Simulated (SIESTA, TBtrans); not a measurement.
# 17 atomic layers of ZnSe(001), Se-terminated, between Pd(100) leads (relaxed at zero bias, lead layers held): electron transport, part 2 of 3

Aim: how much does the transmission of 17 atomic layers of ZnSe(001), Se-terminated, between Pd(100) leads (relaxed at zero bias, lead layers held) hang on the level of theory, and what does each level cost? The current runs along the third cell vector; the first and last atoms are layers of the leads.

SIESTA 5.4.2 and TBtrans 5.4.2; PBE, numerical atomic orbitals (DZP), PseudoDojo norm-conserving files converted to PSML; other levels are named step by step (the session's first sound run).

So far. Step 2 (Relaxing the channel): The path lists 4 of the run's 5 geometries; the energy of the last one is missing from the table. From the first geometry to the last the energy changes by -0.143 eV. Step 3 (One principal layer of the lead): SIESTA lists orbital radii in bohr. The longest on the lead's atoms, 7.50 bohr, is 3.97 Å, so two such orbitals overlap up to 7.94 Å; the nearest atoms of layers two apart are 10.05 Å apart.

In doubt: a PseudoDojo file used here is known to give poor structures and forces, which bears on pressures, cells, forces and phonons.

## Step 4: The junction at zero bias, case PBE, DZP, periodic

This step: PBE, numerical atomic orbitals (DZP), PseudoDojo norm-conserving files converted to PSML; periodic run of the junction (SIESTA 5.4.2).

System of this step: 17 atomic layers of ZnSe(001), Se-terminated, between Pd(100) leads as built, then relaxed. The cell holds 43 atoms: 26 Pd, 9 Se and 8 Zn. Its edges and angles: a = 3.940 Å, b = 3.940 Å, c = 50.809 Å, α = 90.0°, β = 90.0°, γ = 90.0°. Regions: left electrode layer, 8 atoms (8 Pd); scattering region, 27 atoms (10 Pd, 9 Se and 8 Zn); right electrode layer, 8 atoms (8 Pd). The structure's axis is c.

The junction runs as a periodic cell, and its Hamiltonian is saved for the transmission.

File DEV.fdf:

```
SystemLabel DEV
NumberOfAtoms 43
NumberOfSpecies 3
%block ChemicalSpeciesLabel
  1 46 Pd
  2 34 Se
  3 30 Zn
%endblock ChemicalSpeciesLabel
LatticeConstant 1.0 Ang
%block LatticeVectors
  3.940000 0.000000 0.000000
  0.000000 3.940000 0.000000
  0.000000 0.000000 50.809237
%endblock LatticeVectors
AtomicCoordinatesFormat Ang
%block AtomicCoordinatesAndAtomicSpecies
  0.000000 0.000000 0.985000 1
  1.970000 1.970000 0.985000 1
  1.970000 0.000000 2.955000 1
  0.000000 1.970000 2.955000 1
  0.000000 0.000000 4.925000 1
  1.970000 1.970000 4.925000 1
  1.970000 0.000000 6.895000 1
  0.000000 1.970000 6.895000 1
  0.000000 -0.000000 8.884651 1
  1.970000 1.970000 8.826204 1
  1.970000 0.000000 10.752261 1
  0.000000 1.970000 10.913589 1
  0.000000 -0.000000 12.602854 2
  1.970000 -0.000000 14.121858 3
  1.970000 1.970000 15.592644 2
  -0.000000 1.970000 17.064402 3
  0.000000 -0.000000 18.531758 2
  1.970000 0.000000 20.003943 3
  1.970000 1.970000 21.476342 2
  -0.000000 1.970000 22.948955 3
  0.000000 -0.000000 24.422451 2
  1.970000 0.000000 25.894127 3
  1.970000 1.970000 27.367840 2
  0.000000 1.970000 28.838208 3
  -0.000000 0.000000 30.310212 2
  1.970000 0.000000 31.776483 3
  1.970000 1.970000 33.247411 2
  0.000000 1.970000 34.716547 3
  -0.000000 0.000000 36.233993 2
  1.970000 0.000000 37.924334 1
  -0.000000 1.970000 38.086547 1
  0.000000 0.000000 39.951969 1
  1.970000 1.970000 40.012404 1
  1.970000 0.000000 41.948988 1
  0.000000 1.970000 41.942825 1
  0.000000 0.000000 43.914237 1
  1.970000 1.970000 43.914237 1
  1.970000 0.000000 45.884237 1
  0.000000 1.970000 45.884237 1
  0.000000 0.000000 47.854237 1
  1.970000 1.970000 47.854237 1
  1.970000 0.000000 49.824237 1
  0.000000 1.970000 49.824237 1
%endblock AtomicCoordinatesAndAtomicSpecies
XC.Functional GGA
XC.Authors PBE
PAO.BasisSize DZP
PAO.EnergyShift 0.01 Ry
PAO.SplitNorm 0.15
Mesh.Cutoff 300 Ry
ElectronicTemperature 300 K
Spin non-polarized
MaxSCFIterations 200
SCF.MustConverge true
SCF.DM.Tolerance 0.0001
SCF.H.Tolerance 0.001 eV
SCF.Mixer.Method Pulay
SCF.Mixer.Weight 0.05
SCF.Mixer.History 10
WriteMullikenPop 1
%block kgrid.MonkhorstPack
  8 0 0 0.0
  0 8 0 0.0
  0 0 2 0.0
%endblock kgrid.MonkhorstPack
%block TS.Elecs
  Left
  Right
%endblock TS.Elecs
%block TS.Elec.Left
  HS ELEC.TSHS
  DM-init bulk
  chemical-potential Left
  semi-inf-direction -A3
  electrode-position 1
  bulk true
  Eta 0.0001 eV
  Out-of-core false
  tbt.Out-of-core false
%endblock TS.Elec.Left
%block TS.Elec.Right
  HS ELEC.TSHS
  DM-init bulk
  chemical-potential Right
  semi-inf-direction +A3
  electrode-position end -1
  bulk true
  Eta 0.0001 eV
  Out-of-core false
  tbt.Out-of-core false
%endblock TS.Elec.Right
%block TS.ChemPots
  Left
  Right
%endblock TS.ChemPots
%block TS.ChemPot.Left
  mu V/2
  contour.eq
    begin
      C-Left
      T-Left
    end
%endblock TS.ChemPot.Left
%block TS.Contour.C-Left
  part circle
  from -150.0 eV + V/2 to -10 kT + V/2
  points 40
  method g-legendre
%endblock TS.Contour.C-Left
%block TS.Contour.T-Left
  part tail
  from prev to inf
  points 10
  method g-fermi
%endblock TS.Contour.T-Left
%block TS.ChemPot.Right
  mu -V/2
  contour.eq
    begin
      C-Right
      T-Right
    end
%endblock TS.ChemPot.Right
%block TS.Contour.C-Right
  part circle
  from -150.0 eV - V/2 to -10 kT - V/2
  points 40
  method g-legendre
%endblock TS.Contour.C-Right
%block TS.Contour.T-Right
  part tail
  from prev to inf
  points 10
  method g-fermi
%endblock TS.Contour.T-Right
TS.Elecs.Neglect.Principal true
TS.Contours.Eq.Pole 2.5 eV
%block TS.Contours.nEq
  neq
%endblock TS.Contours.nEq
%block TS.Contour.nEq.neq
  part line
  from -|V|/2 - 5 kT to |V|/2 + 5 kT
  delta 0.02 eV
  method mid-rule
%endblock TS.Contour.nEq.neq
Diag.ParallelOverK true
SaveElectrostaticPotential true
DM.UseSaveDM true
SolutionMethod diagon
TS.HS.Save true
```

On the command line:

```bash
$ OMP_NUM_THREADS=1 mpirun -n 4 siesta DEV.fdf > periodic.scf0.out
```

The log of the run:

```text
[set-up: chosen lines alone; mixer, timer, moment and ruler lines and repeats of a warning are left out throughout]
                           *  WELCOME TO SIESTA  *
reinit: Reading from file DEV.fdf
reinit: System Label: DEV
Semicore shell(s) with  8 electrons included in the valence for Pd
Semicore shell(s) with 10 electrons included in the valence for Se
Semicore shell(s) with  8 electrons included in the valence for Zn
# WARNING: This information might be incomplete!
siesta: System type = bulk
initatomlists: Number of atoms, orbitals, and projectors:     43   808   774
redata: Spin configuration                          = none
redata: Mesh Cutoff                                 =   300.0000 Ry
redata: Max. number of SCF Iter                     =      200
Total number of electrons:   772.000000
siesta: k-grid: Number of k-points = 77
Attempting to read DM from file... Failed...
InitMesh: MESH = 48 x 48 x 540 = 1244160
InitMesh: Mesh cutoff (required, used) =   300.000   312.179 Ry
[...]
iscf     Eharris(eV)        E_KS(eV)     FreeEng(eV)     dDmax    Ef(eV) dHmax(eV)
   scf:    1   -64193.388795  -135460.416535  -135460.525598  1.268628 -1.008017**********
   scf:    2  7231485.599756  2115040.904903  2115040.702999444.140697  7.025639**********
   scf:    3  -665186.773862  -116447.148738  -116447.246384438.295980 -0.336923**********
   scf:    4  -159633.445438  -149330.582527  -149330.666997  1.510901 -1.125257**********
   scf:    5   -98907.466500  -157422.374635  -157422.455191  4.488067 -3.113726973.397305
   scf:    6   -93336.079811  -130531.851535  -130531.910121  1.644838 -2.665916**********
   scf:    7  -165667.435759  -150426.519765  -150426.585537  1.753973 -3.258095**********
   scf:    8  -170393.945382  -161680.661105  -161680.731086  0.487288 -3.536007810.630328
   scf:    9  -160752.279216  -161219.884546  -161219.954631  0.027531 -3.505406829.052844
   scf:   10  -161297.486562  -161262.139600  -161262.207094  0.038901 -3.467380829.889118
   scf:   11  -170928.776516  -167149.037835  -167149.127652  0.438126 -3.912233502.151360
   scf:   12  -169477.648763  -170600.579730  -170600.654425  0.414983 -3.369390120.222423
[... 44 further cycles ...]
   scf:   57  -171007.896248  -171007.896251  -171008.039185  0.000034 -3.820150  0.003543
   scf:   58  -171007.896246  -171007.896249  -171008.039185  0.000015 -3.820179  0.004365
   scf:   59  -171007.896248  -171007.896249  -171008.039186  0.000084 -3.820272  0.001665
   scf:   60  -171007.896250  -171007.896250  -171008.039186  0.000024 -3.820294  0.001944
   scf:   61  -171007.896250  -171007.896250  -171008.039186  0.000006 -3.820298  0.003312
   scf:   62  -171007.896253  -171007.896252  -171008.039186  0.000018 -3.820306  0.001821
   scf:   63  -171007.896253  -171007.896252  -171008.039186  0.000008 -3.820313  0.001989
   scf:   64  -171007.896251  -171007.896252  -171008.039186  0.000009 -3.820331  0.002846
   scf:   65  -171007.896251  -171007.896251  -171008.039186  0.000006 -3.820347  0.003092
   scf:   66  -171007.896251  -171007.896251  -171008.039186  0.000007 -3.820372  0.001876
   scf:   67  -171007.896250  -171007.896250  -171008.039187  0.000004 -3.820387  0.001044
   scf:   68  -171007.896250  -171007.896250  -171008.039187  0.000003 -3.820398  0.000715
SCF Convergence by DM+H criterion
max |DM_out - DM_in|         :     0.0000030429
max |H_out - H_in|      (eV) :     0.0007150739
SCF cycle converged after 68 iterations
[...]
siesta: E_KS(eV) =          -171007.8963
[...]
Max    0.104114    constrained
[...]
siesta: Final energy (eV):
siesta:  Band Struct. =  -27002.265484
siesta:       Kinetic =   71574.375679
siesta:       Hartree =  194581.305542
siesta:         Edftu =       0.000000
siesta:       Eso     =       0.000000
siesta:    Ext. field =       0.000000
siesta:         Exch. =  -24388.114613
siesta:         Corr. =   -1409.013749
siesta:     Bulk bias =       0.000000
siesta:   Exch.-corr. =  -25797.128361
siesta:  Ion-electron = -465670.854431
siesta:       Ion-ion =   54304.405321
siesta:       Ekinion =       0.000000
siesta: D3 dispersion =       0.000000
siesta:         Total = -171007.896250
siesta:         Fermi =      -3.820398
[...]
WARNING: BASIS_ENTHALPY and BASIS_HARRIS_ENTHALPY files are deprecated. They will be removed in future releases.
[...]
Job completed
Job completed
```

It took 46 min on 4 MPI ranks of Arm Neoverse V2, shared host; peak memory 1.8 GiB.

Numbers from this step:

```
free energy  : -171008.0392 eV
Fermi energy : -3.820 eV
orbitals     : 808
lead step    : -0.003581 eV
```

This run is periodic; the leads' self-energies come in only at the next step. Counted from each run's Fermi level, the end layer's on-site energies lie 0.0036 eV from those of the bulk electrode, a small step on average.

## Step 5: Transmission at zero bias, case PBE, DZP, periodic

This step: PBE, numerical atomic orbitals (DZP), PseudoDojo norm-conserving files converted to PSML; Hamiltonian of the periodic cell between leads' self-energies (TBtrans 5.4.2).

T(E) comes from the Green function of the saved Hamiltonian with both leads attached, energy by energy.

File TBT.fdf:

```
TS.Voltage 0 eV
TBT.HS DEV.TSHS
%block TBT.k
  14 0 0 0.0
  0 14 0 0.0
  0 0 1 0.0
%endblock TBT.k
%block TBT.Contour.line
  from -1.02 eV to 1.02 eV
  delta 0.04 eV
  method mid-rule
%endblock TBT.Contour.line
TBT.T.Bulk true
TBT.DOS.Gf true
TBT.T.Eig 0
TBT.Elecs.Eta 0.0001 eV
%include DEV.fdf
```

On the command line:

```bash
$ OMP_NUM_THREADS=1 mpirun -n 4 tbtrans TBT.fdf > periodic.tbt0.out
```

The log of the run:

```text
[set-up: chosen lines alone; mixer, timer, moment and ruler lines and repeats of a warning are left out throughout]
                           *  WELCOME TO TBtrans  *
reinit: Reading from file TBT.fdf
reinit: System Label: DEV
tbt: Number of transport k-points = 100
tbt: Electronic temperature (reference)             =  300.0000 K
tbt: No applied bias
tbt:           >> Electrodes <<
tbt: >> Left
tbt:   Chemical shift                               =    0.000000 eV
tbt:   Electronic temperature                       =  300.000000 K
tbt:   Electrode self-energy imaginary Eta          =  0.1000E-03 eV
tbt: >> Right
tbt:   Chemical shift                               =    0.000000 eV
tbt:   Electronic temperature                       =  300.000000 K
tbt:   Electrode self-energy imaginary Eta          =  0.1000E-03 eV
ts:              >> TBtrans contour <<
 Left principal cell is perfect!
 Right principal cell is perfect!
Region (27): [A]-device
  [ 9 -- 35 ]
  [ 1 -- 8 ]
  [ 9 -- 14 ]
  [ 36 -- 43 ]
  [ 29 -- 35 ]
Region (6): [TRI] device region
tbt: [memory] sum of electrode and sparse: 15.385 MB
tbt: Estimated file size of DEV.TBT.nc: 15.789 MB
[...]
Currents (ensure entire Fermi function window):
Left -> Right, V [V] / I [A]:  0.00000     V /  0.00000     A
Left -> Right, V [V] / P [W]:  0.00000     V /  0.00000     W
```

Elapsed: 7.3 min, on 4 MPI ranks; peak memory 0.25 GiB.

This step gave:

- transmission at the Fermi level: 3.87e-4
- open channels of the lead: 3.163
- conductance: 4.13e-4 G₀
- conductance per area: 2.06e11 S/m²

One spin. The transmission by energy, zero at the Fermi level:

energy (eV), log10 transmission and a bar from the least value:
```
   -1.000       -3.9 ##
   -0.920       -3.9 #
   -0.880       -4.0 #
   -0.800       -4.0 
   -0.720       -4.0 
   -0.640       -4.0 
   -0.600       -4.0 
   -0.520       -4.0 #
   -0.440       -3.9 #
   -0.360       -3.8 ##
   -0.320       -3.8 ##
   -0.240       -3.7 ####
   -0.160       -3.6 #####
   -0.120       -3.5 ######
   -0.040       -3.5 #######
    0.000       -3.4 ########
    0.040       -3.3 ########
    0.120       -3.2 ##########
    0.160       -3.2 ###########
    0.240       -3.2 ##########
    0.320       -3.0 #############
    0.360       -2.8 ###############
    0.440       -2.5 ###################
    0.520       -2.3 ######################
    0.600       -2.3 ######################
    0.640       -2.3 ######################
    0.720       -2.1 ########################
    0.800       -1.7 #############################
    0.840       -1.6 ##############################
    0.880       -1.7 #############################
    0.920       -1.8 ############################
    1.000       -1.8 ############################
```

At the mean Fermi level; k in fractions of b1, b2. Transmission by k, the first 40 of 100 rows:

```
      k1       k2    weight        t
 -0.4286        0    0.0102  3.58e-5
 -0.3571        0    0.0102  1.52e-5
 -0.2857        0    0.0102  5.58e-6
 -0.2143        0    0.0102  2.20e-7
 -0.1429        0    0.0102  3.15e-5
-0.07143        0    0.0102  0.01049
       0        0  0.005102  0.02872
     0.5        0  0.005102  3.20e-5
 -0.4286  0.07143    0.0102  1.66e-5
 -0.3571  0.07143    0.0102  7.14e-6
 -0.2857  0.07143    0.0102  7.78e-6
 -0.2143  0.07143    0.0102  1.21e-5
 -0.1429  0.07143    0.0102  8.32e-6
-0.07143  0.07143    0.0102  9.03e-4
       0  0.07143    0.0102  0.01083
 0.07143  0.07143    0.0102  9.03e-4
  0.1429  0.07143    0.0102  8.32e-6
  0.2143  0.07143    0.0102  1.21e-5
  0.2857  0.07143    0.0102  7.78e-6
  0.3571  0.07143    0.0102  7.14e-6
  0.4286  0.07143    0.0102  1.66e-5
     0.5  0.07143    0.0102  1.38e-5
 -0.4286   0.1429    0.0102  3.80e-7
 -0.3571   0.1429    0.0102  5.85e-7
 -0.2857   0.1429    0.0102  9.60e-7
 -0.2143   0.1429    0.0102  1.72e-6
 -0.1429   0.1429    0.0102  1.17e-6
-0.07143   0.1429    0.0102  1.22e-5
       0   0.1429    0.0102  3.10e-5
 0.07143   0.1429    0.0102  1.22e-5
  0.1429   0.1429    0.0102  1.17e-6
  0.2143   0.1429    0.0102  1.72e-6
  0.2857   0.1429    0.0102  9.60e-7
  0.3571   0.1429    0.0102  5.85e-7
  0.4286   0.1429    0.0102  3.80e-7
     0.5   0.1429    0.0102  1.86e-7
 -0.4286   0.2143    0.0102  1.80e-7
 -0.3571   0.2143    0.0102  3.07e-9
 -0.2857   0.2143    0.0102  1.30e-7
 -0.2143   0.2143    0.0102  5.48e-7
```

Mulliken DOS an atom, one spin over height of the atomic layer and energy from the Fermi level.

log10 of the mean of each cell in states/eV. Values, 12 rows by 16 columns:
```
-0.9 -1.1 -1.5 -1.8 -2.1 -2.2 -2.2 -2.3 -2.2 -2.2 -2.2 -1.9 -1.6 -1.2 -0.9 -0.9
-0.9 -1.1 -1.5 -1.9 -2.2 -2.2 -2.3 -2.3 -2.2 -2.3 -2.2 -1.9 -1.6 -1.2 -1.0 -1.0
-0.9 -1.1 -1.5 -1.9 -2.3 -2.6 -2.7 -2.8 -2.6 -2.6 -2.4 -2.0 -1.6 -1.2 -0.9 -0.9
-0.7 -0.7 -1.2 -1.8 -2.3 -2.7 -2.9 -3.0 -2.8 -2.7 -2.4 -1.9 -1.6 -0.7 -0.7 -0.8
-0.4 -0.6 -1.1 -1.7 -2.2 -2.7 -3.0 -3.2 -3.1 -2.8 -2.3 -1.8 -1.4 -0.6 -0.4 -0.2
-0.1 -0.3 -1.0 -1.5 -2.0 -2.6 -2.9 -3.1 -3.0 -2.7 -2.2 -1.7 -1.3 -0.4 -0.1 -0.1
 0.1 -0.2 -1.0 -1.5 -2.0 -2.6 -2.9 -3.2 -3.0 -2.7 -2.1 -1.6 -1.2 -0.4  0.1  0.2
 0.1 -0.2 -1.0 -1.5 -2.0 -2.6 -3.0 -3.2 -3.1 -2.8 -2.1 -1.6 -1.2 -0.4  0.1  0.1
 0.0 -0.3 -1.1 -1.5 -2.1 -2.7 -3.0 -3.2 -3.2 -2.8 -2.2 -1.7 -1.3 -0.5  0.0  0.0
 0.0 -0.3 -1.1 -1.6 -2.2 -2.7 -3.0 -3.2 -3.2 -2.9 -2.2 -1.8 -1.3 -0.5  0.0 -0.1
 0.0 -0.3 -1.1 -1.6 -2.2 -2.7 -2.9 -3.2 -3.1 -2.8 -2.2 -1.8 -1.4 -0.5  0.0 -0.1
 0.0 -0.3 -1.3 -1.7 -2.2 -2.7 -2.9 -3.0 -3.0 -2.8 -2.2 -1.8 -1.5 -0.5  0.0 -0.1
```
Columns: height of the atomic layer (Å) from 8.86 to 41.9 (not evenly spaced); rows upwards: energy from the Fermi level (eV) from -1 to 1.

One spin. Open channels of the lead against energy, zero at the Fermi level:

```
energy (eV)  open channels of the lead
     -1.000                       4.45
     -0.920                       4.53
     -0.800                       4.30
     -0.720                       4.36
     -0.600                       4.65
     -0.520                       4.45
     -0.440                       4.55
     -0.320                       4.73
     -0.240                       4.61
     -0.160                       4.95
     -0.040                       3.65
      0.000                       3.16
      0.040                       2.69
      0.160                       1.98
      0.240                       1.47
      0.320                       1.19
      0.440                       1.31
      0.520                       1.31
      0.600                       1.29
      0.720                       1.33
      0.800                       1.33
      0.920                       1.45
      1.000                       1.45
```

One spin; device region. Table of density of states, device by energy, zero at the Fermi level; read off at these points:

energy (eV), density of states, device (states/eV) and a bar:
```
   -1.000       10.0 ###################
   -0.920        9.7 ##################
   -0.880        9.4 ##################
   -0.800       11.6 ######################
   -0.720        9.9 ###################
   -0.640        9.3 #################
   -0.600        9.6 ##################
   -0.520        9.6 ##################
   -0.440       10.3 ####################
   -0.360       11.0 #####################
   -0.320       11.5 ######################
   -0.240       12.7 #########################
   -0.160       15.1 ##############################
   -0.120       14.0 ############################
   -0.040       12.5 ########################
    0.000       11.0 #####################
    0.040       11.4 ######################
    0.120        6.5 ###########
    0.160        6.9 ############
    0.200       12.5 ########################
    0.240        3.6 #####
    0.320        1.7 #
    0.360        2.3 ##
    0.440        2.8 ###
    0.520        1.6 #
    0.600        1.4 
    0.640        1.3 
    0.720        1.3 
    0.800        1.3 
    0.880        1.5 
    0.920        1.5 
    1.000        1.5
```

The conductance is 4.1e-4 G0. By hand: With G0 = 2e²/h = 77.48 µS, G = 4.1e-4 × 77.48 µS = 0.0320 µS, a resistance of 31.3 MΩ a cell. Per area that is a resistance of 4.85 Ω µm². The largest transmission lies at normal incidence, 0.029.

## Step 6: Self-consistent junction, 0 V, case basis SZP

This step: PBE, numerical atomic orbitals (SZP), PseudoDojo norm-conserving files converted to PSML; periodic run of the junction (SIESTA 5.4.2).

Changed here: basis SZP. A smaller basis is cheaper as a rule and a larger one more complete; the conductance shows what that is worth. The electrode was run again at this level first.

DEV.fdf: that of step 4 with these lines changed.

```diff
@@ -62,3 +62,3 @@
 XC.Authors PBE
-PAO.BasisSize DZP
+PAO.BasisSize SZP
 PAO.EnergyShift 0.01 Ry
@@ -93,3 +93,3 @@
   Eta 0.0001 eV
-  Out-of-core false
+  Out-of-core true
   tbt.Out-of-core false
@@ -104,3 +104,3 @@
   Eta 0.0001 eV
-  Out-of-core false
+  Out-of-core true
   tbt.Out-of-core false
```

On the command line:

```bash
$ OMP_NUM_THREADS=1 mpirun -n 4 siesta DEV.fdf > szp.scf0.out
```

The log of the run:

```text
[...]
initatomlists: Number of atoms, orbitals, and projectors:     43   568   774
siesta: k-grid: Number of k-points = 77
Attempting to read DM from file... Failed...
InitMesh: MESH = 48 x 48 x 540 = 1244160
[...]
iscf     Eharris(eV)        E_KS(eV)     FreeEng(eV)     dDmax    Ef(eV) dHmax(eV)
[...]
scf:   59  -170993.606780  -170993.606779  -170993.756272  0.000008 -3.894478  0.001579
   scf:   60  -170993.606782  -170993.606780  -170993.756272  0.000022 -3.894472  0.001387
   scf:   61  -170993.606782  -170993.606781  -170993.756272  0.000007 -3.894473  0.001008
   scf:   62  -170993.606781  -170993.606781  -170993.756272  0.000007 -3.894484  0.000895
[...]
SCF Convergence by DM+H criterion
max |DM_out - DM_in|         :     0.0000072583
max |H_out - H_in|      (eV) :     0.0008950414
SCF cycle converged after 62 iterations
siesta:         Total = -170993.606781
siesta:         Fermi =      -3.894484
Job completed
```

Run time: 16 min. Hardware: 4 MPI ranks; peak memory 1.4 GiB.

This step gave:

```yaml
free_energy: -170993.7563 eV
fermi_energy: -3.894 eV
orbitals: 568
lead_step: -0.003263 eV
```

Counted from each run's Fermi level, the end layer's on-site energies lie 0.0033 eV from those of the bulk electrode, a small step on average. The largest force on an atom between the electrode layers is 0.30 eV/Å.

(Continued in part 3 of 3.)

[Logs are printed without paths, hosts, clocks, repeated set-up lines and the standing remarks that a program may print on its own settings, such as how far it seeks lower states.]

[Hosts, paths, dates, database ids (printed as entryN), source tags and the programs' standing remarks are cut or masked in the printed files.]

[The hand estimate by Mott's formula is printed only where it lies within 25 % of the full integral.]
